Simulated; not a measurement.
# BaZrO3 (Pm-3m): thermal expansion from first principles

Wanted: α(T), C_P(T) and B(T) of BaZrO3 in the quasi-harmonic approximation.

Program: an electronic-structure code. Level of theory: DFT LDA, scalar-relativistic, plane waves, PAW; PAW set soft_1. Results are calculated unless marked as measured.

### Step 1. The structure

The structure is cubic, space group Pm-3m (No. 221). The conventional cell has a = 4.191 Å, b = 4.191 Å, c = 4.191 Å, α = 90.00°, β = 90.00°, γ = 90.00°. Ba has 12 O at 2.96 Å nearest. Nearest to Zr lie 6 O at 2.10 Å. Nearest to O lie 2 Zr at 2.10 Å and 4 Ba at 2.96 Å. Farther neighbours and most contacts between anions are not listed.

### Step 2. Probe on a coarse mesh

A cheap single point shows whether the cell is a metal or an insulator and how far it is from rest; that sets the k-mesh and the occupations of what follows.

Input file input.yaml:

```yaml
crystal:
  lattice:
    - [4.19134, 0.0, 0.0]
    - [0.0, 4.19134, 0.0]
    - [0.0, 0.0, 4.19134]
  atoms:
    - { symbol: Ba, position: [0.0, 0.0, 0.0] }
    - { symbol: Zr, position: [0.5, 0.5, 0.5] }
    - { symbol: O, position: [0.0, 0.5, 0.5] }
    - { symbol: O, position: [0.5, 0.0, 0.5] }
    - { symbol: O, position: [0.5, 0.5, 0.0] }
kpoints:
  mp_grid: { grid: [4, 4, 4] }
hamiltonian:
  xc: lda
  pseudopotentials: { kind: paw, paw: { folder: soft_1 }, xc_functional: pbe }
scf:
  occupations: { method: gaussian, width: 0.1 }
  lower_state_search: "off"
output:
  forces: true
  stress: true
  eigenvalues: true
```

The run is started by

```console
$ dft run input.yaml --threads 18 --pin off --max-ram 92160MiB --backend cuda --events-out ev --progress --plain --runs-dir out --max-vram 78GiB
```

Numbers of over 12 decimals in the logs are rounded to 6 here.

What it wrote:

```text
Engine: dft, aarch64-unknown-linux-gnu
Pseudopotentials: kind: paw
Pseudopotential: Ba, paw, valence charge 10, recommended cutoff 420 eV (normal), soft_1/Ba.paw
Pseudopotential: Zr, paw, valence charge 12, recommended cutoff 420 eV (normal), soft_1/Zr.paw
Pseudopotential: O, paw, valence charge 6, recommended cutoff 420 eV (normal), soft_1/O.paw
Functional definition: SPW92
  exchange = slater_x
  correlation = pw_c
device memory: the entry about to start is reckoned to put 0.9 GiB on a device that reports 182.5 GiB free (of which the cap on the GPU budget leaves the run 78.0 GiB)
GPU FFT provider: cuFFT
GPU libraries: cuBLAS 13.8.1, cuFFT 12.4.0, cuSOLVER 12.3.2
GPU matrix products: emulated (plane waves: as basis.precision tells), large ones in fixed point in workspaces of 1.00 GiB
Crystal: 5 atoms, lattice volume = 73.631 Å³
Basis set: ecut = 420 eV, 1419 PW (Γ)
Bands: 25, of which v1, the nominal top of the filled ones, is band 20 counted from 1 (19 counted from 0)
Symmetry: 48 space group operations
Space group: Pm-3m (ITA 221), of the structure as read, at distance tolerance 4.2e-5 Å
k-points: 10 of 64
Non-local potential: Ba, projectors of the file, l = 0: 3, l = 1: 2, l = 2: 2, l = 3: 2
Non-local potential: Zr, projectors of the file, l = 0: 3, l = 1: 2, l = 2: 2, l = 3: 1
Non-local potential: O, projectors of the file, l = 0: 2, l = 1: 2, l = 2: 1
PAW form: soft (Blöchl's): semilocal exchange-correlation on the pseudo side does not see the compensation charge
PAW frozen core: Ba, regenerated for the run's functional, and the local potential with it (the file was generated under x = pbe(κ = 0.804, μ = 0.219515), c = pbe(β = 0.066725))
PAW frozen core: Zr, regenerated for the run's functional, and the local potential with it (the file was generated under x = pbe(κ = 0.804, μ = 0.219515), c = pbe(β = 0.066725))
PAW frozen core: O, regenerated for the run's functional, and the local potential with it (the file was generated under x = pbe(κ = 0.804, μ = 0.219515), c = pbe(β = 0.066725))
PAW one-centre angular grid: Ba, 194 points (default); XC on 64 Gauss nodes
PAW one-centre angular grid: Zr, 590 points (default); XC on 64 Gauss nodes
PAW one-centre angular grid: O, 110 points (default); XC on 64 Gauss nodes
Initial density: superposition of atomic densities (chi_scale 0.1, normalization cell, long waves kept (reshape's long-wave potential 0.00 eV rms))
Initial wavefunctions: pseudopotential atomic-orbital guess
GPU buffer pool allocated for 27000 grid points (all kernels)
GPU transforms: local potential and band sums: pruned to the plane-wave sphere, on 30×30×30
Functional: x = slater, c = lda
SCF iter   1: F=—  HF=-11532.858926 eV  |F-HF|=—  |Δ(HF+E_count)|=         —  Δρ=5.92e-2  dr2=1.80e0  ethr=3.10e-3  ⟨swp⟩=8.2  Hψ=1370  notcnv=0
preconditioner: auto → Resta (q_TF=auto, 2.464 Å⁻¹)  ε∞=4.0  [insulator: Δε(μ)=2.623 eV  Ē_g=15.052 eV  σ=0.100 eV  W_gap=1.00  n_scr=18 (ndim 8)  ℏωp=26.0 eV  f_vac=0.000  D(μ)=0.00/eV (n_scr^D=0)  ε∞_Penn≈4.0]
SCF iter   2: F=—  HF=-11532.560373 eV  |F-HF|=—  |Δ(HF+E_count)|=   2.99e-1  Δρ=2.37e-2  dr2=4.31e-1  ethr=3.10e-3  ⟨swp⟩=2.9  Hψ=485  notcnv=0  defer=10
SCF iter   3: F=—  HF=-11532.516327 eV  |F-HF|=—  |Δ(HF+E_count)|=   4.40e-2  Δρ=1.31e-2  dr2=1.08e-1  ethr=1.08e-3  ⟨swp⟩=2.2  Hψ=393  notcnv=0  defer=10
SCF iter   4: F=—  HF=-11532.498775 eV  |F-HF|=—  |Δ(HF+E_count)|=   1.76e-2  Δρ=1.90e-3  dr2=1.69e-3  ethr=2.71e-4  ⟨swp⟩=2.0  Hψ=444  notcnv=0  defer=10
SCF iter   5: F=—  HF=-11532.499183 eV  |F-HF|=—  |Δ(HF+E_count)|=   4.08e-4  Δρ=2.49e-4  dr2=3.07e-5  ethr=4.24e-6  ⟨swp⟩=2.1  Hψ=359  notcnv=0  defer=10
SCF iter   6: F=—  HF=-11532.499190 eV  |F-HF|=—  |Δ(HF+E_count)|=   6.96e-6  Δρ=3.39e-5  dr2=7.00e-7  ethr=7.67e-8  ⟨swp⟩=2.6  Hψ=437  notcnv=0  defer=9
SCF iter   7: F=-11532.499190 eV  HF=-11532.499190 eV  |F-HF|=5.90e-9  |Δ(HF+E_count)|=   2.99e-7  Δρ=6.20e-6  dr2=2.96e-8  ethr=2.50e-10  ⟨swp⟩=10.6  Hψ=1238  notcnv=0
SCF 1 converged in 7 iterations: F = -11532.499190 eV  dr2 = 2.96e-8
  greatest PAW one-centre occupation: 0.994 electrons in one spin orbital (limit 2), on the Zr atom at site 1 (counted from 0), in its partial waves of l = 0
SCF converged after 7 iterations
Free energy (F): -11532.499190 eV
Harris-Foulkes:  -11532.499190 eV  (|F-HF|=5.90e-9)
Internal energy: -11532.499190 eV  (E = F + TS)
E sigma→0 (E₀):  -11532.499190 eV
Fermi energy:    10.993475 eV
--- Per-component energies (eV) ---
  E_band       = -103.314177
  E_kinetic    = 980.447066
  E_local      = -1941.885799  (includes V_loc(G=0)·N_el)
  E_nonlocal   = 334.732863
  E_hartree    = 691.496588
  E_xc         = -564.418435
  E_vxc        = -586.596501  (∫ρ·V_xc dr)
  E_paw        = -8340.040493  (= ΣΔE_a)
  E_vpaw       = -273.008243  (= ΣTr[D̂ρ^β])
  E_aug_tail   = 0.002326  (compensation charges beyond the density's cutoff)
  E_ewald      = -2693.776990
  E_core_change = 0.943684  (= ΣΔE_core)
  E_smearing   = -0.000000  (= −TS)
  E_closure    = -0.000000  (closes the sum)
  Σ components = -11532.499190   (vs F -11532.499190, Δ=0.00e0)
--- Forces (eV/Å), atoms counted from 1 ---
  atom   1  Ba     0.00000000    -0.00000000     0.00000000
  atom   2  Zr     0.00000000     0.00000000     0.00000000
  atom   3  O      0.00000000    -0.00000000    -0.00000000
  atom   4  O      0.00000000     0.00000000     0.00000000
  atom   5  O      0.00000000     0.00000000    -0.00000000
  max |Σ_I F_I| component: 3.08e-24 eV/Å
--- Stress (GPa, compression-positive) ---
       -5.129786       0.000000      -0.000000
        0.000000      -5.129786       0.000000
        0.000000       0.000000      -5.129786
  P = ⅓ Tr σ = -5.1298 GPa (-51.298 kbar)
--- Band table (eV; the first three rows and the last of 10) ---
  k-point 0: bands = [... 16 lower, 8.4134, 9.2404, 9.2404, 9.2404, 12.5592, 12.5592, 12.5592, 14.0514, ... 1 higher]
  k-point 1: bands = [... 16 lower, 8.0518, 8.1594, 9.0909, 9.0909, 12.7299, 13.7719, 13.7719, 14.9092, ... 1 higher]
  k-point 2: bands = [... 16 lower, 7.6779, 7.7465, 9.0080, 9.0080, 12.9304, 15.0969, 15.0969, 15.8562, ... 1 higher]
  k-point 9: bands = [... 16 lower, 6.9162, 9.4277, 9.4277, 9.4277, 15.4401, 15.4401, 15.4401, 16.3953, ... 1 higher]
```

It took 0.8 s on 1 × NVIDIA GB200 with 18 threads of Arm Neoverse V2, shared host; peak memory 1.1 GiB; 1.6 s of CPU time.

A gap read on the k-mesh alone can miss the band edges.

Numbers from this step:

```
pressure          : -5.130 GPa
gap on the k-mesh : 3.131 eV
volume per atom   : 14.73 Å³/atom
```

The start is under -5.1 GPa at this level and looks like an insulator or semiconductor on this mesh.

### Step 3. Finding the static equilibrium

The vibrations must be taken about the equilibrium of this functional, not about the starting cell, so the structure is relaxed.

input.yaml, the sections that differ from step 2:

```yaml
kpoints:
  mp_grid: { grid: [6, 6, 6] }
scf:
  occupations: { method: gaussian, width: 0.02 }
  lower_state_search: "off"
relax:
  adjacent_minimum: "off"
  f_tol: 0.005
  max_steps: 80
  cell: { stress_tol: 0.05 }
# crystal, hamiltonian, output: as in step 2
```

What it wrote:

```text
[...]
Crystal: 5 atoms, lattice volume = 73.631 Å³
Basis set: ecut = 420 eV, 1419 PW (Γ)
Bands: 25, of which v1, the nominal top of the filled ones, is band 20 counted from 1 (19 counted from 0)
Symmetry: 48 space group operations
[...]
k-points: 20 of 216
[...]
SCF iter   1: F=—  HF=-11532.871164 eV  |F-HF|=—  |Δ(HF+E_count)|=         —  Δρ=5.94e-2  dr2=1.82e0  ethr=3.10e-3  ⟨swp⟩=9.9  Hψ=2948  notcnv=0
[...]
SCF iter   2: F=—  HF=-11532.570313 eV  |F-HF|=—  |Δ(HF+E_count)|=   3.01e-1  Δρ=2.39e-2  dr2=4.39e-1  ethr=3.10e-3  ⟨swp⟩=2.9  Hψ=968  notcnv=0  defer=20
[...]
SCF iter   7: F=-11532.509180 eV  HF=-11532.509180 eV  |F-HF|=8.73e-10  |Δ(HF+E_count)|=   2.95e-7  Δρ=5.43e-6  dr2=2.32e-8  ethr=2.50e-10  ⟨swp⟩=10.9  Hψ=2474  notcnv=0
SCF 1 converged in 7 iterations: F = -11532.509180 eV  dr2 = 2.32e-8
[...]
relax step   1: F+E_penalty+E_count = -11532.50918037 eV  Δ(F+E_penalty+E_count) = +0.000e0 eV  max|allowed force component| = 4.963e-25 eV/Å  Δτ_max = 0.0000 Å  P = -5.157 GPa  Ω = 73.631 Å³  (7 SCF iters, dr2 threshold 1.00e-7 eV, accepted)
[...]
Crystal: 5 atoms, lattice volume = 70.167 Å³
Basis set: ecut = 420 eV, 1357 PW (Γ)
[...]
iter 1 solved again at ethr=3.46e-5 eV; its pass at ethr=3.10e-3 eV (dr2=1.38e-2 eV) is discarded
[...]
SCF iter   2: F=—  HF=-11532.544304 eV  |F-HF|=—  |Δ(HF+E_count)|=   3.74e-3  Δρ=1.81e-3  dr2=2.14e-3  ethr=3.46e-5  ⟨swp⟩=2.1  Hψ=882  notcnv=0
[...]
SCF 2 converged in 5 iterations: F = -11532.543558 eV  dr2 = 2.12e-7
[...]
SCF 3 converged in 5 iterations: F = -11532.552018 eV  dr2 = 3.00e-8
[...]
SCF 4 converged in 4 iterations: F = -11532.552210 eV  dr2 = 2.01e-9
[...]
SCF 5 converged in 5 iterations: F = -11532.547038 eV  dr2 = 1.75e-11
[...]
SCF 6 converged in 4 iterations: F = -11532.547191 eV  dr2 = 2.39e-9
[...]
eigensolver tolerance schedule: the retry pair's looser diagonalisation over-reported the residual by 8842.28 of it (diagonalisation noise at 0.16 of the residual, at the tolerance the schedule requests for it); recorded, not acted on — ethr = c·dr2/N_el stays at c = 1.0e-1
SCF iter   2: F=—  HF=-11532.547191 eV  |F-HF|=—  |Δ(HF+E_count)|=   1.28e-4  Δρ=1.35e-6  dr2=9.67e-10  ethr=5.55e-12  ⟨swp⟩=3.0  Hψ=1078  notcnv=0
SCF iter   3: F=-11532.547191 eV  HF=-11532.547191 eV  |F-HF|=3.64e-12  |Δ(HF+E_count)|=  2.06e-10  Δρ=2.17e-7  dr2=2.13e-11  ethr=1.00e-12  ⟨swp⟩=4.2  Hψ=2676  notcnv=0
SCF 7 converged in 3 iterations: F = -11532.547191 eV  dr2 = 2.13e-11
relax step   7: F+E_penalty+E_count = -11532.54719120 eV  Δ(F+E_penalty+E_count) = +1.819e-12 eV  max|allowed force component| = 8.973e-27 eV/Å  Δτ_max = 0.0000 Å  P = -0.002 GPa  Ω = 71.345 Å³  stress off target by 1.83e-3 GPa  SCF on the basis re-selected at this cell (its energy is not comparable with the rows above)  (3 SCF iters)
basis re-selected at this cell: Δ(F+E_penalty+E_count) = +1.819e-12 eV, ΔP = -0.001 GPa vs the last step (what re-selecting the basis moved, of the pressure what is left beyond the Pulay correction that the steps carried, after the strain that the cell walked since its last selection, with what the two solves' SCF thresholds leave and, on support functions, any second-order correction that the steps lacked; it is no  [...]
SCF converged after 3 iterations
Free energy (F): -11532.547191 eV
[...]
Internal energy: -11532.547191 eV  (E = F + TS)
E sigma→0 (E₀):  -11532.547191 eV
Fermi energy:    11.449120 eV
[...]
--- Stress (GPa, compression-positive) ---
       -0.001831      -0.000000       0.000000
       -0.000000      -0.001831       0.000000
        0.000000       0.000000      -0.001831
  P = ⅓ Tr σ = -0.0018 GPa (-0.018 kbar)
--- Band table (eV; the first three rows and the last of 20) ---
  k-point 0: bands = [... 16 lower, 8.7838, 9.7012, 9.7012, 9.7012, 13.0517, 13.0517, 13.0517, 14.5153, ... 1 higher]
  k-point 1: bands = [... 16 lower, 8.5838, 9.0048, 9.6161, 9.6161, 13.1387, 13.6929, 13.6929, 14.9596, ... 1 higher]
  k-point 2: bands = [... 16 lower, 8.2372, 8.2637, 9.5147, 9.5147, 13.3340, 14.9821, 14.9821, 15.8841, ... 1 higher]
  k-point 19: bands = [... 16 lower, 7.3295, 9.8465, 9.8465, 9.8465, 15.9918, 15.9918, 15.9918, 17.0919, ... 1 higher]
--- Relaxed structure (5 steps of the walk, 5 accepted, 2 SCFs on fresh bases) ---
  F+E_penalty+E_count = -11532.54719120 eV   max|allowed force component| = 8.973e-27 eV/Å   (the final SCF, on the basis selected at the relaxed cell)
  cell:  # Å, volume = 71.3453 Å³
    - [4.147519, 0, 0]
    - [0, 4.147519, 0.0]
    - [0, 0.0, 4.147519]
  atoms:
    - { symbol: Ba, position: [0, 0, 0] }
    - { symbol: Zr, position: [0.500000, 0.500000, 0.500000] }
    - { symbol: O, position: [0, 0.500000, 0.500000] }
    - { symbol: O, position: [0.500000, 0, 0.500000] }
    - { symbol: O, position: [0.500000, 0.500000, 0] }
```

Elapsed: 3.9 s, on 1 × NVIDIA GB200 with 18 threads; peak memory 1.1 GiB; 8.4 s of CPU time.

The steps of the relaxation:

```csv
step,energy less that of the first step (eV),largest force component (eV/Å),pressure (GPa),volume (Å³)
1,0.0000,0.0000,-5.16,73.63
2,-0.0344,0.0000,3.20,70.17
3,-0.0428,0.0000,-0.15,71.45
4,-0.0430,0.0000,0.00,71.39
5,-0.0379,0.0000,-0.12,71.39
6,-0.0380,0.0000,0.00,71.35
7*,-0.0380,0.0000,0.00,71.35
```

Relaxation steps marked * repeat the geometry before them on a plane-wave basis chosen anew for their cell, so energy and pressure can jump there. The log counts 2 steps on a newly chosen plane-wave basis, not all of them marked here; energy and pressure can jump at such steps.

Forces are held to the 48 operations that the run works with; a distortion that breaks them can't arise in this run.

```csv
"conventional cell, symmetrised",before,after,change
a (Å),4.191,4.148,-1.0 %
b (Å),4.191,4.148,-1.0 %
c (Å),4.191,4.148,-1.0 %
volume (Å³/atom),14.73,14.27,-3.1 %
```

Final coordinates:

```xyz
5
Lattice="4.1475 0.0000 0.0000 0.0000 4.1475 0.0000 0.0000 0.0000 4.1475" Properties=species:S:1:pos:R:3 pbc="T T T"
Ba    0.0000    0.0000    0.0000
Zr    2.0738    2.0738    2.0738
O     0.0000    2.0738    2.0738
O     2.0738    0.0000    2.0738
O     2.0738    2.0738    0.0000
```

This step gave:

| Quantity | Value |
| --- | --- |
| pressure | -0.001831 GPa |
| gap on the k-mesh | 3.205 eV |
| volume per atom | 14.27 Å³/atom |

The relaxation ends with a pressure of 0.00 GPa.

### Step 4. Relaxing to small residual forces and stress

The relaxation is repeated with tighter thresholds on force and stress, since phonons are sensitive to what is left; a change of mesh or smearing in the input moves the cell too.

input.yaml, the sections that differ from step 3:

```yaml
crystal:
  lattice:
    - [4.1475192556, 0.0, 0.0]
    - [0.0, 4.1475192556, 0.0]
    - [0.0, 0.0, 4.1475192556]
  atoms:
    - { symbol: Ba, position: [0.0, 0.0, 0.0] }
    - { symbol: Zr, position: [0.5, 0.5, 0.5] }
    - { symbol: O, position: [0.0, 0.5, 0.5] }
    - { symbol: O, position: [0.5, 0.0, 0.5] }
    - { symbol: O, position: [0.5, 0.5, 0.0] }
scf:
  occupations: { method: fixed }
  lower_state_search: "off"
relax:
  adjacent_minimum: "off"
  f_tol: 0.001
  max_steps: 60
  cell: { stress_tol: 0.01 }
# kpoints, hamiltonian, output: as in step 3
```

What it wrote:

```text
[...]
GPU FFT provider: cuFFT
GPU libraries: cuBLAS 13.8.1, cuFFT 12.4.0, cuSOLVER 12.3.2
[...]
Crystal: 5 atoms, lattice volume = 71.345 Å³
Basis set: ecut = 420 eV, 1365 PW (Γ)
Bands: 25, of which v1, the nominal top of the filled ones, is band 20 counted from 1 (19 counted from 0)
Symmetry: 48 space group operations
[...]
k-points: 20 of 216
[...]
cell:  # Å, volume = 71.3453 Å³
    - [4.1475192556, 0.0, 0.0]
    - [0.0, 4.1475192556, 0.0]
    - [0.0, 0.0, 4.1475192556]
  atoms:
    - { symbol: Ba, position: [0.0, 0.0, 0.0] }
    - { symbol: Zr, position: [0.500000, 0.500000, 0.500000] }
    - { symbol: O, position: [0.0, 0.500000, 0.500000] }
    - { symbol: O, position: [0.500000, 0.0, 0.500000] }
    - { symbol: O, position: [0.500000, 0.500000, 0.0] }
[key lines of the parts left out:]
SCF converged after 5 iterations
Free energy (F): -11532.547191 eV
Fermi energy:    9.846513 eV
P = ⅓ Tr σ = -0.0018 GPa (-0.018 kbar)
```

It took 1.5 s on 1 × NVIDIA GB200 with 18 threads; peak memory 1.1 GiB; 2.8 s of CPU time.

Little changed from the start: no atom moved by 0.005 Å and no cell edge by 0.1 %.

Numbers from this step:

| Item | Value |
| --- | --- |
| pressure | -0.001848 GPa |

The residual pressure is -0.0018 GPa, small enough for phonons.

(Continued in part 2 of 2.)

[Logs are printed without paths, hosts, clocks, repeated set-up lines and the standing remarks that a program may print on its own settings, such as how far it seeks lower states.]

[Hosts, paths, dates, database ids (printed as entryN), source tags and the programs' standing remarks are cut or masked in the printed files.]

[A step with changed settings may run another functional than the one named; its input shows which.]
